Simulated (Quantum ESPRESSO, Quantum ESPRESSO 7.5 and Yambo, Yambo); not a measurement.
**A GW chain in Yambo: GeH (chair-type functionalised monolayer)**

Aim: the G0W0 gap of GeH (chair-type functionalised monolayer) on PBE, step by step.

Main program and level: Quantum ESPRESSO 7.5 and Yambo 5.3.0; PBE and many-body steps on it, plane waves.

Report form: the programs' logs are mostly left out.

## Step 1: Set-up

The cell holds 4 atoms: 2 Ge and 2 H. Its edges and angles: a = 4.071 Å, b = 4.071 Å, c = 17.000 Å, α = 90.0°, β = 90.0°, γ = 120.0°. Vacuum lies along c.

The structure was relaxed with PBE. The runs that relaxed it are not among those shown.

## Step 2: Ground state

This step: Quantum ESPRESSO 7.5; DFT, PBE, plane waves, norm-conserving pseudopotentials.

The ground-state density comes first.

pw.in

```
&control
  calculation = 'scf'
  prefix = 'x'
  outdir = 'o'
  pseudo_dir = 'pseudo'
/
&system
  ibrav = 0
  nat = 4
  ntyp = 2
  ecutwfc = 116.0
  nbnd = 29
  force_symmorphic = .true.
/
&electrons
  conv_thr = 1e-10
  electron_maxstep = 80
  mixing_beta = 0.5
/
ATOMIC_SPECIES
  Ge 72.63 Ge.upf
  H 1.008 H.upf
CELL_PARAMETERS angstrom
  4.0708848731 0.0000000002 0.0000000000
  -2.0354424367 3.5254897158 0.0000000000
  0.0000000000 0.0000000000 17.0000000000
ATOMIC_POSITIONS crystal
  Ge 0.3333333333 0.6666666667 0.5216105832
  Ge 0.6666666667 0.3333333333 0.4783894168
  H 0.3333333333 0.6666666667 0.6128565577
  H 0.6666666667 0.3333333333 0.3871434423
K_POINTS automatic
  9 9 1 0 0 0
```

Started as:

```sh
> OMP_NUM_THREADS=1 mpirun -n 4 pw.x -nk 4 -in pw.in > pw.out
```

Wall time 45 s (4 MPI ranks of Arm Neoverse V2, shared host); peak memory 1.2 GiB; 3 min of CPU time.

Numbers from this step:

```
total energy               : -15250.4185 eV
gap                        : 1.009 eV
k of the valence top       : 0, 0, 0
k of the conduction bottom : 0, 0, 0
least direct gap           : 1.009 eV
```

The gap is direct, at Γ.

## Step 3: Bands along the symmetry lines

Levels along a band path, at the cheap level, show where the edges lie and whether the meshes to come will hold them.

pw.in

```
&control
  calculation = 'bands'
  prefix = 'x'
  outdir = 'o'
  pseudo_dir = 'pseudo'
/
&system
  ibrav = 0
  nat = 4
  ntyp = 2
  ecutwfc = 116.0
  nbnd = 29
  force_symmorphic = .true.
/
&electrons
  conv_thr = 1e-9
  electron_maxstep = 80
  diago_full_acc = .true.
  diago_thr_init = 5e-6
/
ATOMIC_SPECIES
  Ge 72.63 Ge.upf
  H 1.008 H.upf
CELL_PARAMETERS angstrom
  4.0708848731 0.0000000002 0.0000000000
  -2.0354424367 3.5254897158 0.0000000000
  0.0000000000 0.0000000000 17.0000000000
ATOMIC_POSITIONS crystal
  Ge 0.3333333333 0.6666666667 0.5216105832
  Ge 0.6666666667 0.3333333333 0.4783894168
  H 0.3333333333 0.6666666667 0.6128565577
  H 0.6666666667 0.3333333333 0.3871434423
K_POINTS crystal
  25
  0.00000000 0.00000000 0.00000000 1
  0.06250000 0.00000000 0.00000000 1
  0.12500000 0.00000000 0.00000000 1
  0.18750000 0.00000000 0.00000000 1
  0.25000000 0.00000000 0.00000000 1
  0.31250000 0.00000000 0.00000000 1
  0.37500000 0.00000000 0.00000000 1
  0.43750000 0.00000000 0.00000000 1
  0.50000000 0.00000000 0.00000000 1
  0.47916667 0.04166667 0.00000000 1
  0.45833333 0.08333333 0.00000000 1
  0.43750000 0.12500000 0.00000000 1
  0.41666666 0.16666666 0.00000000 1
  0.39583333 0.20833333 0.00000000 1
  0.37500000 0.25000000 0.00000000 1
  0.35416666 0.29166666 0.00000000 1
  0.33333333 0.33333333 0.00000000 1
  0.29166666 0.29166666 0.00000000 1
  0.25000000 0.25000000 0.00000000 1
  0.20833333 0.20833333 0.00000000 1
  0.16666666 0.16666666 0.00000000 1
  0.12500000 0.12500000 0.00000000 1
  0.08333333 0.08333333 0.00000000 1
  0.04166667 0.04166667 0.00000000 1
  0.00000000 0.00000000 0.00000000 1
```

The job ended after 23 s (4 MPI ranks; peak memory 0.91 GiB; 91 s of CPU time).

Numbers from this step:

```yaml
gap: 1.009 eV
k_of_the_valence_top: 0, 0, 0
k_of_the_conduction_bottom: 0, 0, 0
least_direct_gap: 1.009 eV
```

The gap is 1.009 eV, as in the run before at this level.

The electronic bands at the labelled points (eV, zero at the top of the highest filled band):

```
  point  band 20  band 21  band 22  band 23  band 24  band 25  band 26  band 27
      Γ    -6.18    -2.43     0.00     0.00     1.01     3.86     4.14     4.14
halfway    -6.42    -2.89    -2.49    -0.89     2.27     4.34     4.47     5.54
      M    -7.65    -3.56    -2.75    -1.48     1.95     3.84     4.75     6.62
halfway    -7.80    -3.43    -2.81    -2.40     3.57     4.02     4.92     5.34
      K    -8.37    -3.17    -3.00    -3.00     4.39     4.59     4.59     6.75
halfway    -6.56    -3.00    -2.59    -1.54     3.68     3.81     4.52     5.30
      Γ    -6.18    -2.43     0.00     0.00     1.01     3.86     4.14     4.14
```

## Step 4: Empty states on the mesh, 6×6×1 mesh, 92 bands

The sums over transitions need many empty states on a uniform mesh; this step solves for them.

pw.in

```
&control
  calculation = 'nscf'
  prefix = 'x'
  outdir = 'o'
  pseudo_dir = 'pseudo'
/
&system
  ibrav = 0
  nat = 4
  ntyp = 2
  ecutwfc = 116.0
  nbnd = 92
  force_symmorphic = .true.
/
&electrons
  conv_thr = 1e-9
  electron_maxstep = 80
  diago_full_acc = .true.
  diago_thr_init = 5e-6
/
ATOMIC_SPECIES
  Ge 72.63 Ge.upf
  H 1.008 H.upf
CELL_PARAMETERS angstrom
  4.0708848731 0.0000000002 0.0000000000
  -2.0354424367 3.5254897158 0.0000000000
  0.0000000000 0.0000000000 17.0000000000
ATOMIC_POSITIONS crystal
  Ge 0.3333333333 0.6666666667 0.5216105832
  Ge 0.6666666667 0.3333333333 0.4783894168
  H 0.3333333333 0.6666666667 0.6128565577
  H 0.6666666667 0.3333333333 0.3871434423
K_POINTS automatic
  6 6 1 0 0 0
```

Wall time 44 s (4 MPI ranks); peak memory 1.6 GiB; 3 min of CPU time.

Numbers from this step:

- gap: 1.009 eV
- k of the valence top: 0, 0, 0
- k of the conduction bottom: 0, 0, 0
- least direct gap: 1.009 eV
- k points computed: 7
- lowest point of the top converged band, above the valence top: 25.96 eV

On this mesh the gap is 1.009 eV.

## Step 5: Conversion and set-up

This step: Yambo 5.3.0; conversion and set-up on PBE, plane waves, norm-conserving pseudopotentials.

The states are converted to the many-body program's format and the q mesh is built.

Started as:

```sh
> (cd o/x.save; p2y > p2y.log; mv SAVE ../..); yambo > setup.log
```

## Step 6: Screening and self-energy, 6×6×1 mesh, 92 bands, screening to 88.4 eV

Now the one-shot GW correction: screening in the RPA, then the self-energy of the levels asked for.

This step: G0W0 on PBE, plane waves, norm-conserving pseudopotentials.

gw1.in

```
HF_and_locXC
gw0
dyson
ppa
em1d
rim_cut
rim_w
RandQpts= 3000000
RandGvec= 100 RL
CUTGeo= "slab z"
RandGvecW= 9 RL
EXXRLvcs= 116 Ry
VXCRLvcs= 464 Ry
Chimod= "HARTREE"
% BndsRnXp
 1 | 92 |
%
NGsBlkXp= 6.5 Ry
% LongDrXp
 1 | 1 | 0 |
%
% GbndRnge
 1 | 92 |
%
DysSolver= "n"
ExtendOut
PPAPntXp= 27.21138 eV
% QPkrange
 1 | 1 | 22 | 25 |
%
```

Started as:

```sh
> OMP_NUM_THREADS=2 mpirun -n 2 yambo -F gw1.in -J gw1 -C gw1 > gw1.log
```

This step gave:

| Quantity | Value |
| --- | --- |
| G0W0 gap on the points computed | 2.126 eV |
| starting gap on the mesh | 1.009 eV |
| k of the valence top | 0, 0, 0 |
| k of the conduction bottom | 0, 0, 0 |
| least direct G0W0 gap on the computed points | 2.126 eV |
| Z at the valence top | 0.7168 |
| Z at the conduction bottom | 0.7167 |

The gap on the mesh goes from 1.01 eV to 2.13 eV, a correction of +1.12 eV.

Limits: finite bands, cutoff and mesh; no spin-orbit coupling. v1 is the top filled band, c1 the lowest empty one. Levels before and after the correction, in eV, zero at the valence-band top of each column:

```
           conduction bottom  valence top
Kohn-Sham               1.01         0.00
     G0W0               2.13         0.00
```

```
             level  energy (eV)
Kohn-Sham  Γ v2-v1        0.000
Kohn-Sham     Γ c1        1.009
Kohn-Sham     Γ c2        3.865
     G0W0  Γ v2-v1        0.000
     G0W0     Γ c1        2.126
     G0W0     Γ c2        4.684
```

## Step 7: Where the time went

Times are wall times on the hardware named with each run, good to a factor of about two.

```
                          step     time  memory (GiB)
                  ground state     45 s           1.2
bands along the symmetry lines     23 s          0.91
      empty states on the mesh     44 s           1.6
```

## Step 8: Outcome

```
PBE gap              : 1.01 eV, direct
G0W0 gap on the mesh : 2.13 eV
GW settings          : 6×6×1 mesh, 92 bands, screening to 88.4 eV, Godby-Needs plasmon pole
known limits         : not at the basis limit; no spin-orbit coupling
```

G0W0 moves the gap on the mesh from 1.01 eV to 2.13 eV (+1.12 eV), with Z of 0.72 and 0.72 at the edges. Only 1 of the mesh's irreducible points was corrected, so a valley elsewhere could overtake. The dearest step here is «screening and self-energy». Bands and cutoff are finite, so the gap is not at the basis limit. The miss can reach some tenths of an eV and take either sign; the mesh is an error of its own. In the G0W0 run levels were corrected at 1 k point alone, so a gap called «on the mesh» is the least over those, and an edge elsewhere would be missed. The many-body steps are scalar-relativistic: spin-orbit coupling is not in them.

[Paths, hosts, dates, memory and timing lines, banners, echoed tables and standing remarks are left out of the program output.]

[Logs are printed without paths, hosts, clocks, repeated set-up lines and the standing remarks that a program may print on its own settings, such as how far it seeks lower states.]

[Runs of the session that timed out or met a known fault of the program may be left out.]

[Hosts, paths, dates, database ids (printed as entryN), source tags and the programs' standing remarks are cut or masked in the printed files.]
